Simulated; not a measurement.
## Cl-SnSn-Cl chair bilayer (AA) in a perpendicular field

Wanted: the out-of-plane response of the Cl-SnSn-Cl chair bilayer (AA). A positive field points along +c.

Method: plane-wave DFT, PBE-D3(BJ), built-in PAW, in the first sound run; inputs show where later runs differ.

Report form: the programs' logs are mostly left out.

### Step 1. Starting point

The cell holds 8 atoms: 4 Cl and 4 Sn. Cell: a = 4.587 Å, b = 4.587 Å, c = 60.193 Å, α = 90.0°, β = 90.0°, γ = 120.0°. Regions: layer 1: Cl-SnSn-Cl chair, 4 atoms (2 Cl and 2 Sn); layer 2: Cl-SnSn-Cl chair, 4 atoms (2 Cl and 2 Sn). Vacuum lies along c.

### Step 2. Relaxation

The starting cell is a guess, so the in-plane lattice and the atoms are relaxed first, with the slab cut off from its images along the normal.

input.yaml reads:

```yaml
crystal:
  lattice:
    - [4.587, 0.0, 0.0]
    - [-2.2935, 3.9724585272, 0.0]
    - [0.0, 0.0, 60.1933333302]
  atoms:
    - { symbol: Cl, position: [0.6666666667, 0.3333333333, 0.3787794883] }
    - { symbol: Sn, position: [0.6666666667, 0.3333333333, 0.4188171448] }
    - { symbol: Sn, position: [0.3333333333, 0.6666666667, 0.4342119836] }
    - { symbol: Cl, position: [0.3333333333, 0.6666666667, 0.47424964] }
    - { symbol: Cl, position: [0.6666666667, 0.3333333333, 0.52575036] }
    - { symbol: Sn, position: [0.6666666667, 0.3333333333, 0.5657880164] }
    - { symbol: Sn, position: [0.3333333333, 0.6666666667, 0.5811828552] }
    - { symbol: Cl, position: [0.3333333333, 0.6666666667, 0.6212205117] }
  periodic: [true, true, false]
kpoints:
  mp_grid: { grid: [12, 12, 1] }
hamiltonian:
  xc: pbe
  dispersion: d3bj
scf:
  occupations: { method: fermi_dirac, width: 0.05 }
  convergence: { dr2_threshold: 1.0e-09 }
relax:
  f_tol: 0.004
  max_steps: 90
  cell: {}
output:
  write_potential: true
  write_density: true
  volumetric_format: npy
```

On the command line:

```bash
> dft run input.yaml --threads 4 --pin off --max-ram 12288MiB --backend cpu --events-out ev --progress --plain --runs-dir out
```

Wall time 3 min (4 threads of Arm Neoverse V1, shared host); peak memory 2.6 GiB; 12 min of CPU time.

Step by step:

| step | energy less that of the first step (eV) | largest force component (eV/Å) | volume (Å³) |
| --- | --- | --- | --- |
| 1 | 0.0000 | 0.6655 | 1096.82 |
| 2 | -0.2153 | 0.2607 | 1146.22 |
| 3 | -0.3285 | 0.2740 | 1196.93 |
| 4 | -0.3625 | 0.1349 | 1221.33 |
| 5 | -0.3733 | 0.0500 | 1236.11 |
| 6 | -0.3724 | 0.0529 | 1233.05 |
| 7 | -0.3745 | 0.0018 | 1230.38 |
| 8* | -0.3795 | 0.0027 | 1230.38 |

Relaxation steps marked * repeat the geometry before them on a plane-wave basis chosen anew for their cell, so energy and pressure can jump there. Relaxation step 6 was tried and not accepted.

The run keeps the 12 symmetry operations that it works with, so distortions that break them were not tested.

| cell as run | before | after | change |
| --- | --- | --- | --- |
| a (Å) | 4.587 | 4.858 | +5.9 % |
| b (Å) | 4.587 | 4.858 | +5.9 % |

The atoms that moved most (Å, along periodic axes as changes of fractional coordinates times the final cell, across vacuum about the mean position):

| atom | dx | dy | dz | length |
| --- | --- | --- | --- | --- |
| Cl1 | 0.000 | 0.000 | 0.651 | 0.651 |
| Cl8 | 0.000 | 0.000 | -0.651 | 0.651 |
| Sn7 | 0.000 | 0.000 | -0.612 | 0.612 |
| Sn2 | 0.000 | 0.000 | 0.612 | 0.612 |
| Sn3 | 0.000 | 0.000 | 0.366 | 0.366 |
| Sn6 | 0.000 | 0.000 | -0.366 | 0.366 |
| Cl4 | 0.000 | 0.000 | 0.326 | 0.326 |
| Cl5 | 0.000 | 0.000 | -0.326 | 0.326 |

This step gave:

* energy at zero smearing: -28420.7273 eV

The lattice constant a goes from 4.587 to 4.858 Å.

### Step 3. Atoms held, field 0, start network

A sawtooth potential applies the field, turning back in the middle of the vacuum. With the dipole correction the typed value is the field outside the slab. The induced dipole is small, so the SCF threshold is tight.

The cell differs from the one that the last finished run ended in (c 60.193 → 31.291 Å).

input.yaml reads:

```yaml
crystal:
  lattice:
    - [4.8582495351, 0.0, 0.0]
    - [-2.4291247675, 4.2073675153, 0.0]
    - [0.0, 0.0, 31.2912366996]
  atoms:
    - { symbol: Cl, position: [0.6666666667, 0.3333333333, 0.2876204634] }
    - { symbol: Sn, position: [0.6666666667, 0.3333333333, 0.3633945176] }
    - { symbol: Sn, position: [0.3333333333, 0.6666666667, 0.3851582725] }
    - { symbol: Cl, position: [0.3333333333, 0.6666666667, 0.4608818024] }
    - { symbol: Cl, position: [0.6666666667, 0.3333333333, 0.5391181976] }
    - { symbol: Sn, position: [0.6666666667, 0.3333333333, 0.6148417275] }
    - { symbol: Sn, position: [0.3333333333, 0.6666666667, 0.6366054824] }
    - { symbol: Cl, position: [0.3333333333, 0.6666666667, 0.7123795366] }
kpoints:
  mp_grid: { grid: [12, 12, 1] }
  band_path:
    path: [[0, 0, 0], [0.5, 0, 0], [0.33333333, 0.33333333, 0], [0, 0, 0]]
    npoints: 16
hamiltonian:
  xc: pbe
  dispersion: d3bj
scf:
  occupations: { method: fermi_dirac, width: 0.05 }
  convergence: { dr2_threshold: 1.0e-10 }
efield:
  axis: 3
  dipole_correction: true
  ramp_position: 0.97
  ramp_width: 0.06
  amplitude: 0
output:
  dos: { projected: true, e_range: [-6, 5] }
  bader: true
  write_potential: true
  write_density: true
  volumetric_format: npy
  elf: true
```

Run time: 68 s. Hardware: 4 threads; peak memory 1.7 GiB; 4.5 min of CPU time.

Numbers from this step:

| Quantity | Value |
| --- | --- |
| energy at zero smearing | -28420.7283 eV |
| work function, upper face | 6.365 eV |
| dipole along the normal | 6.57e-7 e·Å |

Running mean over a fixed 2.8 Å (it still follows the layers) of the planar mean; the ramp of the sawtooth is left out. The electron's electrostatic potential energy less the Fermi level by z:

| z (Å) | electron's electrostatic potential energy less the Fermi level (eV) |
| --- | --- |
| 3.5 | 6.37 |
| 4.0 | 6.37 |
| 4.5 | 6.37 |
| 5.0 | 6.37 |
| 5.5 | 6.36 |
| 6.0 | 6.36 |
| 6.5 | 6.32 |
| 7.0 | 6.10 |
| 7.5 | 5.31 |
| 8.0 | 4.28 |
| 8.5 | 3.61 |
| 9.0 | 3.02 |
| 9.5 | 1.94 |
| 10.0 | 0.911 |
| 10.5 | 0.193 |
| 11.0 | -0.500 |
| 11.5 | -1.28 |
| 12.0 | -1.20 |
| 12.5 | -0.389 |
| 13.0 | 0.279 |
| 13.5 | 1.02 |
| 14.0 | 2.09 |
| 14.5 | 3.03 |
| 15.0 | 3.23 |
| 15.5 | 3.05 |
| 16.0 | 3.12 |
| 16.5 | 3.24 |
| 17.0 | 2.72 |
| 17.5 | 1.60 |
| 18.0 | 0.685 |
| 18.5 | 0.00948 |
| 19.0 | -0.729 |
| 19.5 | -1.38 |
| 20.0 | -1.00 |
| 20.5 | -0.191 |
| 21.0 | 0.473 |
| 21.5 | 1.29 |
| 22.0 | 2.45 |
| 22.5 | 3.30 |
| 23.0 | 3.83 |
| 23.5 | 4.69 |
| 24.0 | 5.71 |
| 24.5 | 6.24 |
| 25.0 | 6.34 |
| 25.5 | 6.36 |
| 26.0 | 6.36 |
| 26.5 | 6.37 |
| 27.0 | 6.37 |
| 27.5 | 6.37 |
| 28.0 | 6.37 |

The density of states has structure finer than the step of the table below, so its rows give means over 0.2 eV, whole bins alone (the curve runs from -6 to 1.99 eV). Peaks (eV: height): -3.49: 16.7, -3.35: 37.9, -3.16: 17.6, -2.44: 16.5, -2.31: 45.7, -2.14: 50.7, -2.06: 22.5.

Density of states against energy, zero at the Fermi level; means over each step:

| energy (eV) | density of states (states/eV a cell) |
| --- | --- |
| -5.8 | 1.84 |
| -5.6 | 1.81 |
| -5.4 | 1.85 |
| -5.2 | 2.02 |
| -5.0 | 0.858 |
| -4.8 | 0 |
| -4.6 | 0 |
| -4.4 | 0 |
| -4.2 | 0 |
| -4.0 | 0 |
| -3.8 | 0 |
| -3.6 | 4.33 |
| -3.4 | 15.7 |
| -3.2 | 14.0 |
| -3.0 | 9.80 |
| -2.8 | 9.00 |
| -2.6 | 6.90 |
| -2.4 | 14.5 |
| -2.2 | 26.7 |
| -2.0 | 13.2 |
| -1.8 | 3.35 |
| -1.6 | 1.49 |
| -1.4 | 2.10 |
| -1.2 | 4.00 |
| -1.0 | 4.59 |
| -0.8 | 5.00 |
| -0.6 | 2.76 |
| -0.4 | 1.83 |
| -0.2 | 1.41 |
| 0.0 | 0.166 |
| 0.2 | 0.112 |
| 0.4 | 0.209 |
| 0.6 | 0.323 |
| 0.8 | 0.424 |
| 1.0 | 0.519 |
| 1.2 | 1.55 |
| 1.4 | 4.14 |
| 1.6 | 2.99 |
| 1.8 | 2.59 |

Projected DOS per atom over height of the atomic layer and energy from the Fermi level. Layers: Cl Sn Sn Cl Cl Sn Sn Cl from below.

Ten even steps from '_' (0.00 states/eV) to '@' (5.47 states/eV), each cell a mean:
```
________________
__....____....__
________________
________________
________________
________________
________________
__....____....__
________________
________________
..____....____..
@@____%%%%____@@
--____----____--
::....::::....::
==::::====::::==
______....______
________________
________________
________________
________________
________________
________________
```
Columns: height of the atomic layer (Å) from 9 to 22.3 (not evenly spaced); rows upwards: energy from the Fermi level (eV) from -5.96 to 1.96.

Electronic bands along the path, in eV, zero at the Fermi level:

| point | band 39 | band 40 | band 41 | band 42 | band 43 | band 44 | band 45 | band 46 |
| --- | --- | --- | --- | --- | --- | --- | --- | --- |
| Γ | -0.51 | -0.50 | -0.07 | -0.07 | -0.03 | -0.03 | 1.72 | 2.05 |
| halfway | -1.85 | -1.77 | -0.56 | -0.49 | 1.33 | 1.37 | 2.18 | 2.37 |
| M | -2.10 | -2.07 | -0.87 | -0.77 | 1.17 | 1.22 | 2.94 | 3.02 |
| halfway | -2.07 | -2.04 | -1.27 | -1.12 | 2.28 | 2.34 | 3.11 | 3.19 |
| K | -2.04 | -2.04 | -1.48 | -1.30 | 3.35 | 3.35 | 3.40 | 3.40 |
| halfway | -1.92 | -1.83 | -0.87 | -0.77 | 2.06 | 2.11 | 2.32 | 2.49 |
| Γ | -0.51 | -0.50 | -0.07 | -0.07 | -0.03 | -0.03 | 1.72 | 2.05 |

Electrostatic potential energy in the ca plane at fractional y = 0.333, with atoms of Cl and Sn within 0.2 Å of it. With pseudopotentials it is smooth inside the atoms' cores, unlike the true potential.

Ten even steps from '0' (-37 eV) to '9' (4 eV), each cell a mean:
```
99999999999999999999999887888999999999999999
99999999999999999987888754568899999999987788
99999999999999999621377547646899999999831157
99999999999999998300046479965899999999500016
99999999999999998200046489965899999999500016
99999999999999998510267557746899999999730147
99999999999999999876788754467899999999986688
99999999999999999999999887788999999999999999
99999999999999999999999988888899999999999999
99999999999999999999999998888899999999999999
99999999999999999999999998888899999999999999
99999999999999999999999998888899999999999999
99999999999999999999999988888899999999999999
```
Columns run along c (16.0 Å, from fractional 0.07 to 0.58 of the cell; values clipped at the 3rd and 97th percentile), rows up along a (4.9 Å). Atoms in or near the plane, at fractional coordinates: Cl at (0.29, 0.67), Sn at (0.36, 0.67), Cl at (0.54, 0.67).

ELF in the ca plane at fractional y = 0.333, with atoms of Cl and Sn within 0.2 Å of it. It is the smooth field of the valence electrons, not physical close to the nuclei.

Values, 7 rows by 16 columns, each cell a mean:
```
0.00 0.00 0.00 0.00 0.01 0.21 0.71 0.63 0.24 0.43 0.38 0.05 0.11 0.13 0.72 0.53
0.00 0.00 0.00 0.00 0.02 0.35 0.82 0.76 0.31 0.15 0.36 0.05 0.01 0.40 0.81 0.73
0.00 0.00 0.00 0.00 0.02 0.38 0.76 0.67 0.31 0.06 0.35 0.07 0.01 0.45 0.70 0.70
0.00 0.00 0.00 0.00 0.01 0.28 0.80 0.75 0.29 0.33 0.38 0.04 0.04 0.24 0.83 0.66
0.00 0.00 0.00 0.00 0.00 0.09 0.41 0.32 0.17 0.52 0.36 0.13 0.36 0.07 0.35 0.24
0.00 0.00 0.00 0.00 0.00 0.00 0.02 0.01 0.10 0.41 0.29 0.26 0.63 0.19 0.01 0.01
0.00 0.00 0.00 0.00 0.00 0.04 0.19 0.13 0.13 0.49 0.33 0.19 0.52 0.11 0.13 0.09
```
Columns run along c (16.0 Å, from fractional 0.07 to 0.58 of the cell), rows up along a (4.9 Å). Atoms in or near the plane, at fractional coordinates: Cl at (0.29, 0.67), Sn at (0.36, 0.67), Cl at (0.54, 0.67).

Valence density in the ca plane at fractional y = 0.333, with atoms of Cl and Sn within 0.2 Å of it. It is the smooth field of the valence electrons, not physical close to the nuclei.

Ten steps, logarithmic in the rise over the least value, from '0' (0 e/Å³) to '9' (12 e/Å³), each cell a mean:
```
00000000000000000111110112221000000000011111
00000000000000001234321234332100000000133322
00000000000000002455543357752100000001355543
00000000000000013554553479963100000001454554
00000000000000013554553479973100000001454554
00000000000000002455543367753100000001355543
00000000000000001244322234432100000000234432
00000000000000000112111112221000000000012211
00000000000000000000000011111000000000000000
00000000000000000000000001111100011000000000
00000000000000000000000001111100111100000000
00000000000000000000000001111100011000000000
00000000000000000000000011111000000000000000
```
Columns run along c (16.0 Å, from fractional 0.07 to 0.58 of the cell), rows up along a (4.9 Å). Atoms in or near the plane, at fractional coordinates: Cl at (0.29, 0.67), Sn at (0.36, 0.67), Cl at (0.54, 0.67).

The work function of the upper face is 6.37 eV.

### Step 4. Single point, field 0.1 V/Å

input.yaml: that of step 3 with these lines changed.

```diff
@@ -28,8 +28,6 @@
   dipole_correction: true
-  ramp_position: 0.97
-  ramp_width: 0.06
-  amplitude: 0
+  ramp_position: 0.9591
+  ramp_width: 0.0818
+  amplitude: 0.1
 output:
-  dos: { projected: true, e_range: [-6, 5] }
-  bader: true
   write_potential: true
@@ -37,2 +35 @@
   volumetric_format: npy
-  elf: true
```

The job ended after 53 s (4 threads; peak memory 1.5 GiB).

The dipole is 0.144 e·Å.

### Step 5. Atoms held, field -0.1 V/Å

input.yaml: that of step 4 with these lines changed.

```diff
@@ -30,3 +30,3 @@
   ramp_width: 0.0818
-  amplitude: 0.1
+  amplitude: -0.1
 output:
```

Wall time 53 s (4 threads); peak memory 1.5 GiB; 3.5 min of CPU time.

The dipole is -0.144 e·Å.

### Step 6. Single point, field 0.2 V/Å

input.yaml: that of step 5 with these lines changed.

```diff
@@ -30,3 +30,3 @@
   ramp_width: 0.0818
-  amplitude: -0.1
+  amplitude: 0.2
 output:
```

The job ended after 53 s (4 threads; peak memory 1.5 GiB).

The dipole is 0.282 e·Å.

### Step 7. Single point, field -0.2 V/Å

input.yaml: that of step 6 with these lines changed.

```diff
@@ -30,3 +30,3 @@
   ramp_width: 0.0818
-  amplitude: 0.2
+  amplitude: -0.2
 output:
```

Run time: 55 s. Hardware: 4 threads; peak memory 1.5 GiB; 3.6 min of CPU time.

The dipole is -0.282 e·Å.

### Step 8. Single point, field 0.35 V/Å

input.yaml: that of step 7 with these lines changed.

```diff
@@ -28,6 +28,8 @@
   dipole_correction: true
-  ramp_position: 0.9591
-  ramp_width: 0.0818
-  amplitude: -0.2
+  ramp_position: 0.9404
+  ramp_width: 0.1192
+  amplitude: 0.35
 output:
+  dos: { projected: true, e_range: [-6, 5] }
+  bader: true
   write_potential: true
@@ -35 +37,2 @@
   volumetric_format: npy
+  elf: true
```

Elapsed: 78 s, on 4 threads; peak memory 1.7 GiB; 5.2 min of CPU time.

The dipole is 0.482 e·Å.

### Step 9. Response, atoms held

This step: plane-wave DFT, PBE-D3(BJ), built-in PAW; response to a field along the normal, atoms held.

The dipoles give the slope, and the difference of two potentials shows where the field is screened.

This step gave:

```
equivalent conductor thickness p/(ε₀AE) : 12.75 Å
distance between the outer atoms        : 13.29 Å
```

Table of dipole of the cell by applied field:

| applied field (V/Å) | dipole of the cell (e·Å) |
| --- | --- |
| -0.200 | -0.282 |
| -0.100 | -0.144 |
| 0.000 | 6.6e-7 |
| 0.100 | 0.144 |
| 0.200 | 0.282 |
| 0.350 | 0.482 |

Local field over the applied field, running mean. From the potentials at -0.1 and 0.1 V/Å; running mean over 2.5 Å. The local field over applied field by z:

| z (Å) | local field over applied field |
| --- | --- |
| 5 | 0.999 |
| 6 | 0.992 |
| 7 | 0.915 |
| 8 | 0.663 |
| 9 | 0.395 |
| 10 | 0.267 |
| 11 | 0.163 |
| 12 | 0.0664 |
| 13 | 0.0538 |
| 14 | 0.0995 |
| 15 | 0.139 |
| 16 | 0.143 |
| 17 | 0.112 |
| 18 | 0.0677 |
| 19 | 0.0478 |
| 20 | 0.134 |
| 21 | 0.239 |
| 22 | 0.342 |
| 23 | 0.579 |
| 24 | 0.857 |
| 25 | 0.983 |
| 26 | 0.999 |
| 27 | 1.000 |

The induced electron density oscillates, so the rows of the table below give means over windows of 1 Å about each position, cut where the curve ends. Its maxima inside the range that stand out by 2 % of the span (Å: e/Å³ per V/Å): 8.3: 0.00337, 9.4: 4.6e-4, 11.2: 0.00227, 13.3: 1.2e-4, 14.3: 1.6e-4, 16.2: 8.6e-4, 17.4: 2.5e-4, 18.8: 0.00101, 21.2: 9.4e-4, 22.2: -2.5e-4. Its minima: 9.1: 2.5e-4, 10.1: -9.4e-4, 12.5: -0.00101, 13.9: -2.5e-4, 15.1: -8.6e-4, 16.9: -1.6e-4, 18.0: -1.2e-4, 20.1: -0.00227, 21.9: -4.6e-4, 23.0: -0.00337.

Electrons, planar mean, per unit field. Induced electron density against z; means over each step:

| z (Å) | induced electron density (e/Å³ per V/Å) |
| --- | --- |
| 5 | 2.5e-6 |
| 6 | 4.0e-5 |
| 7 | 4.9e-4 |
| 8 | 0.00257 |
| 9 | 0.00107 |
| 10 | -4.6e-4 |
| 11 | 0.00165 |
| 12 | 1.5e-5 |
| 13 | -3.1e-4 |
| 14 | -5.4e-5 |
| 15 | -5.7e-4 |
| 16 | 4.9e-4 |
| 17 | 1.2e-4 |
| 18 | 8.2e-5 |
| 19 | 5.0e-4 |
| 20 | -0.00166 |
| 21 | 1.9e-4 |
| 22 | -3.9e-4 |
| 23 | -0.00276 |
| 24 | -9.2e-4 |
| 25 | -8.6e-5 |
| 26 | -5.7e-6 |
| 27 | -4.9e-7 |

By hand: between -0.1 and 0.1 V/Å the dipole changes by 0.2880 e·Å, a slope of 1.440 e·Å²/V. A perfect conductor of thickness t has p = ε₀AEt, so t = 180.95 × 1.440 / 20.440 = 12.75 Å (e/ε₀ = 180.95 V·Å, A in Å²).

The induced dipole is that of a conductor 12.75 Å thick.

### Step 10. Relaxing in the field, field 0.1 V/Å

This step: plane-wave DFT, PBE-D3(BJ), built-in PAW.

Now the atoms may follow the field. A weak field makes forces of meV/Å to tens of meV/Å, so the force tolerance is set well below the usual one.

input.yaml: that of step 8 with these lines changed.

```diff
@@ -16,5 +16,2 @@
   mp_grid: { grid: [12, 12, 1] }
-  band_path:
-    path: [[0, 0, 0], [0.5, 0, 0], [0.33333333, 0.33333333, 0], [0, 0, 0]]
-    npoints: 16
 hamiltonian:
@@ -28,8 +25,9 @@
   dipole_correction: true
-  ramp_position: 0.9404
-  ramp_width: 0.1192
-  amplitude: 0.35
+  ramp_position: 0.9591
+  ramp_width: 0.0818
+  amplitude: 0.1
+relax:
+  f_tol: 0.001
+  max_steps: 60
 output:
-  dos: { projected: true, e_range: [-6, 5] }
-  bader: true
   write_potential: true
@@ -37,2 +35 @@
   volumetric_format: npy
-  elf: true
```

It took 86 s on 4 threads; peak memory 1.3 GiB; 5.6 min of CPU time.

Hardly anything moved in the relaxation; the energy changed by under 0.2 meV an atom.

Numbers from this step:

```
energy at zero smearing : -28420.7358 eV
dipole along the normal : 0.1482 e·Å
```

The relaxation took 5 steps and lowered the energy by 2.1e-4 eV; the largest force on the free atoms ends at 5.4e-5 eV/Å.

The dipole is 0.148 e·Å, and the gap on the mesh 0.082 eV.

### Step 11. Relaxing in the field, field -0.1 V/Å

The opposite sign, again from the field-free geometry; the difference of the two cancels what relaxes without a field.

input.yaml: that of step 10 with these lines changed.

```diff
@@ -27,3 +27,3 @@
   ramp_width: 0.0818
-  amplitude: 0.1
+  amplitude: -0.1
 relax:
```

The job ended after 83 s (4 threads; peak memory 1.3 GiB).

Hardly anything moved in the relaxation; the energy changed by under 0.2 meV an atom.

Numbers from this step:

* dipole along the normal: -0.1482 e·Å

The relaxation took 5 steps and lowered the energy by 2.1e-4 eV; the largest force on the free atoms ends at 5.4e-5 eV/Å.

The dipole is -0.148 e·Å, and the gap on the mesh 0.082 eV.

[end of part 1 of 2]

[Logs are printed without paths, hosts, clocks, repeated set-up lines and the standing remarks that a program may print on its own settings, such as how far it seeks lower states.]

[Hosts, paths, dates, database ids (printed as entryN), source tags and the programs' standing remarks are cut or masked in the printed files.]

[Maps of the electrostatic potential energy from the program leave out the sawtooth potential of an applied field or a dipole correction, so their vacuum need not be flat; planar profiles and work functions include it.]

[The density of states shown here was stored with 400 of the rows of the run's finer table, so its peaks can read low, often by over a quarter, or be missed, and its means over a window can be off by a tenth or more.]
